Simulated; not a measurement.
# RbSnH3 (model cell, started as cubic perovskite with Sn in the octahedra), mode at Γ of 895.1i cm⁻¹, pattern of space group no. 31: energy from the parent against largest atomic shift, fitted and tested on a withheld row

System: RbSnH3 (model cell, started as cubic perovskite with Sn in the octahedra), mode at Γ of 895.1i cm⁻¹, pattern of space group no. 31, 2 Rb, 2 Sn and 6 H in the cell. Cell as run: a = 5.894, b = 5.894, c = 4.718 Å, angles 90.0, 90.0, 90.0°, 10 atoms. From the study “RbSnH3 in P4/nmm, a phase reached by a soft mode: following an unstable mode”.

Method: DFT LDA, scalar-relativistic, plane waves, PAW; PAW set soft_1. Settings shared by all rows: cutoff 420 eV. Each path keeps the symmetry of its pattern, so a lower phase may lie along a pattern not tried. Spin-orbit coupling is left out, which can matter for the heavy elements here. The starting cell was built on a prototype and not taken from a measurement, so the phase need not exist.

Computed values, one withheld:

```csv
largest atomic shift (Å),energy from the parent (meV/atom)
0,0.00
0.04,?
0.08,-3.57
0.14,-8.88
0.22,-14.20
0.32,-7.86
0.45,47.82
```

What energy from the parent should the row at largest atomic shift = 0.04 Å hold? Fit a suitable law to the other rows.

**Law.** Measured from the parent, where it is zero, the energy is expanded in even powers of the amplitude, as for a mode whose two signs are alike. In symbols, E = c2 u² + c4 u⁴ + c6 u⁶, with energy from the parent in meV/atom.

**Fit.** Least squares on 5 rows gives c2 = -535.479, c4 = 5182.64 and c6 = -6776.9.

```csv
largest atomic shift (Å),computed,fit,computed − fit
0.08,-3.57,-3.217,-0.353
0.14,-8.88,-8.555,-0.325
0.22,-14.20,-14.545,0.345
0.32,-7.86,-7.766,-0.094
0.45,47.82,47.812,0.008
```

The quadratic term is negative, so the parent is unstable along this mode; the fit's minimum lies at u = 0.242 Å, 14.9 meV/atom down.

**Prediction.** At largest atomic shift = 0.04 Å the law predicts -0.844 meV/atom. The computed value is -0.97 meV/atom, 0.126 below the prediction. The row lies between zero, where the law vanishes, and the first fitted row, so this is an interpolation. The miss is smaller than the rms residual of the fit, 0.268.

Measured cost of this study's runs, whether or not they are used above (LDA, RbSnH3, cutoff 420 eV), all on 4 threads of Arm Neoverse V1, shared host:

| run | atoms | k-mesh | q-mesh | runs | wall time |
| --- | --- | --- | --- | --- | --- |
| SCF | 5 | 4×4×4 | – | 1 | 0.6 s |
| cell relaxation | 5 | 8×8×8 | – | 3 | 2.1 to 7.2 s each |
| DFPT phonons | 5 | 8×8×8 | – | 1 | 20 s |
| DFPT phonons | 5 | 8×8×8 | 4×4×4 | 1 | 7.5 min |
| SCF | 10 | 8×6×6 | – | 8 | 5 to 6.9 s each |
| cell relaxation | 10 | 8×6×6 | – | 1 | 48 s |
| cell relaxation | 10 | 6×6×8 | – | 2 | 11 s to 2.3 min each |
| DFPT phonons | 10 | 6×6×8 | – | 1 | 3 min |
| SCF | 20 | 8×6×6 | – | 8 | 26 to 37 s each |
| cell relaxation | 20 | 8×6×6 | – | 1 | 5.5 min |
| SCF | 10 | 6×6×8 | – | 16 | 4.8 to 23 s each |
| cell relaxation | 10 | 6×4×4 | – | 1 | 37 s |
| DFPT phonons | 10 | 6×4×4 | – | 1 | 3.9 min |

[Logs are printed without paths, hosts, clocks, repeated set-up lines and the standing remarks that a program may print on its own settings, such as how far it seeks lower states.]

[Hosts, paths, dates, database ids (printed as entryN), source tags and the programs' standing remarks are cut or masked in the printed files.]
